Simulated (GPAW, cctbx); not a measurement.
## Bonding in MnF2 as X-rays see it

Aim: compute the bonding part of the density of MnF2, find which reflections carry it, and see how it biases an ordinary refinement.

The structure was built from the rutile structure type, with a starting volume within about 10 % of a database entry's, and then relaxed; it need not be the stable form. All numbers below are calculated.

### 1. Find the equilibrium geometry

The density hangs on the geometry, so cell and atoms are relaxed first, with the symmetry held. The cutoff is set higher than for the density because stress converges slowly with plane waves.

Settings: GPAW 26.7.0, PBE, 900 eV, 5×3×3 k-points (along the axes of the calculation cell), Fermi–Dirac width 0.05 eV, spin-polarised, BFGS to 0.03 eV/Å.

```text
cell
1.0
     0.000000000    0.000000000    3.153071816
     4.777381539    0.000000000    0.000000000
     0.000000000    4.777381539    0.000000000
Mn F
2 4
Direct
0.000000000 0.000000000 0.000000000
0.500000000 0.500000000 0.500000000
0.000000000 0.304000000 0.304000000
0.000000000 0.696000000 0.696000000
0.500000000 0.196000000 0.804000000
0.500000000 0.804000000 0.196000000
```

```console
$ OMP_NUM_THREADS=1 mpirun -n 4 gpaw python run.py > gpaw.log
```

```text
BFGS:    0      -39.860456        1.505531
BFGS:    1      -39.931973        1.372806
BFGS:    2      -40.272705        0.572123
BFGS:    3      -40.370441        0.204585
...
BFGS:   12      -40.400018        0.053394
BFGS:   13      -40.399940        0.041861
BFGS:   14      -40.400975        0.014634
cell  3.3450 4.9291 4.9291  90.00 90.00 90.00
volume 81.269 A^3, largest force 0.002 eV/A, largest stress 0.17 GPa
```

The cell moved far, while the k-mesh and basis were chosen for the start, so the final shape may be somewhat biased.

After 14 steps the volume has changed by +12.9 % and the energy by -0.541 eV; the largest stress left is 0.17 GPa. It took 3.4 min on 4 cores of Intel(R) Xeon(R) Platinum 8488C (Sapphire Rapids) (shared host), peak memory 1.4 GiB.

Relaxed structure: P4_2/mnm (no. 136), a = 4.9291 Å, b = 4.9291 Å, c = 3.3450 Å, α = 90.00°, β = 90.00°, γ = 90.00°.

| atom | mult. | x | y | z |
| --- | --- | --- | --- | --- |
| Mn1 | 2 | 0 | 0 | 0 |
| F1 | 4 | 0.3050 | 0.3050 | 0 |

### 2. Density and charge transfer

X-rays see the whole electron density, so the PAW density is rebuilt with its core regions. Subtracting spherical free atoms from the same code cancels the cores and leaves the deformation density Δρ, the part due to bonding.

Settings: PBE, 550 eV, 6×4×4 k-points (along the axes of the calculation cell), Fermi–Dirac width 0.05 eV, spin-polarised; primitive cell of 6 atoms.

```console
$ OMP_NUM_THREADS=1 mpirun -n 4 gpaw python run.py > gpaw.log
```

```text
|iter:   1|       0s |  -41.283921 | +0.01 |       |  +8.0036|
|iter:   2|       2s |  -40.856330 | -1.76 | -0.94 |  +8.1034|
|iter:   3|       3s |  -39.914118 | -0.85 | -0.98 |  +9.2591|
...
|iter:   8|      12s |  -40.040826c| -6.39 | -3.77 | +10.0006|
|iter:   9|      14s |  -40.040826c| -7.30 | -4.36c|  +9.9999|
|iter:  10|      14s |  -40.040826c| -7.68c| -5.10c|  +9.9999|
```

```text
grid (40, 54, 54)  electrons 86.000  moved by bonding 1.445 e
deformation density beyond 0.5 A of the nuclei: max 0.224, min -0.072 e/A^3
atom        x       y       z   Voronoi charge  moment
Mn1    0.0000  0.0000  0.0000      0.222       4.49
Mn2    0.5000  0.5000  0.5000      0.222       4.49
F 3    0.0000  0.3050  0.3050     -0.111       0.08
F 4    0.0000  0.6950  0.6950     -0.111       0.08
F 5    0.5000  0.1950  0.8050     -0.111       0.08
F 6    0.5000  0.8050  0.1950     -0.111       0.08
mean inner potential of superposed free atoms 12.884 V
total magnetic moment 10.000 muB
```

Deformation density in a plane through the shortest contact of the Mn atom at the origin, in 0.01 e/Å³ (clipped at ±99); x from -1.6 to 3.7 Å, y from 2.4 down to -2.4 Å:

```text
 -1   0   3  13   .   .  13   3   0  -1  -1  -1   1   5  13  11
 -1   0   3  13   .   .  13   3   0  -1  -2  -2  -2   2   5   4
 -2  -1   1   7  15  15   7   1  -1  -2  -2  -3  -4  -4  -3  -3
 -1  -2  -3   0   3   3   0  -3  -2  -1  -1  -1  -3  -5  -6  -6
  2  -2  -5  -6  -2  -2  -6  -5  -2   2   4   5   2  -3  -6  -5
 10   2  -4   2   .   .   3  -5   2  10   .   .  11   1  -4  -3
 12   5  -2  20   .   .  21  -2   5  13   .   .   6   2  -3  -1
 10   2  -4   2   .   .   3  -5   2  10   .   .  11   1  -4  -3
  2  -2  -5  -6  -2  -2  -6  -5  -2   2   4   5   2  -3  -6  -5
 -1  -2  -3   0   3   3   0  -3  -2  -1  -1  -1  -3  -5  -6  -6
 -2  -1   1   7  15  15   7   1  -1  -2  -2  -3  -4  -4  -3  -3
 -1   0   3  13   .   .  13   3   0  -1  -2  -2  -2   2   5   4
 -1   0   3  13   .   .  13   3   0  -1  -1  -1   1   5  13  11
```

Atoms in or within 0.15 Å of the plane: Mn (0.0, 0.0), F (2.1, 0.0), F (0.0, 2.2), F (0.0, -2.2) Å. Dots mark points within about 0.45 Å of a nucleus; large values next to them are atomic features.

F gains most (-0.11 e) and Mn loses most (+0.22 e), as electronegativity suggests. Such charges fall far short of formal ones, since overlapping free atoms already put density on their neighbours. Along the shortest contact from the Mn atom at the map's origin, Mn–F at 2.13 Å, Δρ is +0.01 e/Å³ at the midpoint; the highest value on the line, +0.24, lies at the edge of the range, 0.5 Å from Mn, and is an atomic rather than a bond feature: little piles up between the atoms. At the midpoints of other shortest contacts it is -0.03 (F–F, 2.72 Å) and -0.03 (Mn–Mn, 3.35 Å) e/Å³. Point values carry grid noise of about 0.01 e/Å³. The cell's moment is 10.00 μB; the largest inside an atomic sphere is 4.49 μB. The run needed 10 iterations, 23 s.

### 3. Structure factors

The Fourier components of Δρ, added to those of the free atoms, give the static X-ray structure factors; the Mott–Bethe relation turns them into the Fourier components V of the potential that fast electrons feel.

```text
static structure factors of the conventional cell: F in electrons, V (Mott-Bethe) in volts
   h  k  l      d  |F| table  |F| free   |F| DFT   change   |V| free  |V| DFT  change %
   1  1  0  3.4854    45.518    45.480    45.640    0.161     5.931    5.821     -1.9
   1  0  1  2.7678    29.805    29.744    29.622   -0.122     3.479    3.532      1.5
   2  0  0  2.4646    17.326    17.296    16.955   -0.341     1.705    1.822      6.9
   1  1  1  2.4134    23.309    23.150    23.934    0.784     2.862    2.605     -9.0
   2  1  0  2.2044    14.987    14.885    15.340    0.455     1.841    1.716     -6.8
   2  1  1  1.8406    39.094    38.889    39.322    0.433     3.919    3.836     -2.1
   2  2  0  1.7427    44.871    44.650    45.145    0.494     4.574    4.489     -1.9
   0  0  2  1.6725    51.946    51.708    52.223    0.515     5.410    5.329     -1.5
   3  1  0  1.5587    24.819    24.735    24.889    0.154     2.022    2.001     -1.0
   2  2  1  1.5455     7.667     7.636     7.736    0.100     0.944    0.931     -1.4
   1  1  2  1.5079    31.851    31.751    31.981    0.230     2.871    2.841     -1.0
   3  0  1  1.4747    44.805    44.671    44.955    0.284     4.456    4.421     -0.8
   3  1  1  1.4129     8.233     8.212     8.236    0.023     1.014    1.011     -0.3
   2  0  2  1.3839    15.109    15.077    15.190    0.113     0.777    0.765     -1.6
```

The largest X-ray change is +0.78 e on 111, 3.4 % of |F|. For electrons V goes as (Z − F)/g², so a change of F counts against Z − F, which is small at low angle and wherever the atoms' terms cancel: |V| of 111 moves by -9.0 % (2.86 to 2.60 V) against +3.4 % in |F|. The last three rows still change by up to 0.28 e; the table stops while the angles are still low. The tabulated Hartree–Fock atoms differ from the free DFT atoms by up to 0.24 e, so the choice of reference atom matters too.

### 4. The functional ladder

The same geometry is run with other functionals, to see whether the bonding signal is larger than the spread between approximations. Free atoms are LDA for LDA and PBE otherwise; meta-GGAs and hybrids keep PBE cores. Any other changed setting is in the row's label.

```
   run  ΔF 111 (e)  ΔF 002 (e)  ΔF 220 (e)  q(F) (e)  moved (e)  time
   PBE      +0.784      +0.515      +0.494    -0.111      1.445  23 s
   LDA      +0.707      +0.452      +0.448    -0.107      1.330  21 s
r2SCAN      +0.858      +0.606      +0.574    -0.128      1.599  97 s
```

At the base's settings ΔF(111) spans +0.707 to +0.858 e, a spread of 19 % of the PBE value; over the three listed reflections the spread is at most 30 %, so the sign holds and the size hangs on the functional. Times are from shared hosts.

### 5. What a spherical-atom refinement makes of it

Routine crystallography fits spherical atoms. To see the bias, intensities are simulated from tabulated atoms plus the DFT change ΔF, so that bonding alone can misfit (2502 reflections of the full sphere, merged to the counts below, to 0.5 Å, 0.5 % proportional noise plus counting noise, assumed isotropic U as listed, Δρ smeared by the mean U) and refined with cctbx over different ranges.

```
                    range  data      R1  GooF  U Mn1 (true 0.0108)  U F1 (true 0.0145)  largest shift (Å)  Δρ max, min (e/Å³)
                 all data   207  0.0052  1.94               0.0109              0.0146             0.0003         0.16, -0.11
 low resolution, d > 0.84    49  0.0048  3.30               0.0113              0.0150             0.0004         0.08, -0.06
     high order, d < 0.75   138  0.0045  0.96               0.0108              0.0144             0.0001         0.07, -0.07
occupancies free, d > 0.7    80  0.0045  2.21               0.0111              0.0156             0.0003         0.08, -0.08
```

With all data GooF is 1.94, so the misfit of spherical atoms stands above the noise; the top residual peak lies 0.41 Å from F and 2.14 Å from Mn. U of Mn1 is off by +5 % at low resolution and by +0 % from high-order data, where mostly the cores scatter (GooF 0.96). With Mn1 held at 1 and the scale free, the other occupancies refine to F1 1.018(0.003), on sites that are all full: they absorb part of the misfit, and only ratios to the fixed site mean anything.

### 6. Answer

Bonding moves 1.45 e in the primitive cell of MnF2 and changes the structure factors of the conventional cell in the table above by at most 0.78 e (111, 3.4 %). The shortest bond, Mn–F, has Δρ = +0.01 e/Å³ at its midpoint. At the base's settings ΔF(111) spans +0.707 to +0.858 e, a spread of 19 % of the PBE value; over the three listed reflections the spread is at most 30 %, so the sign holds and the size hangs on the functional. With all data GooF is 1.94, so the misfit of spherical atoms stands above the noise. Limits: static density, frozen cores, no spin–orbit coupling; a ferromagnetic start is the only order tried, and the real ground state may be antiferromagnetic or insulating; no Hubbard U on Mn.

[Outputs are excerpts: Python notices, other lines and further rows are left out; steps that failed or that the build refused (PBEsol, TPSS) are not shown.]

[Logs are printed without paths, hosts, clocks, repeated set-up lines and the standing remarks that a program may print on its own settings, such as how far it seeks lower states.]
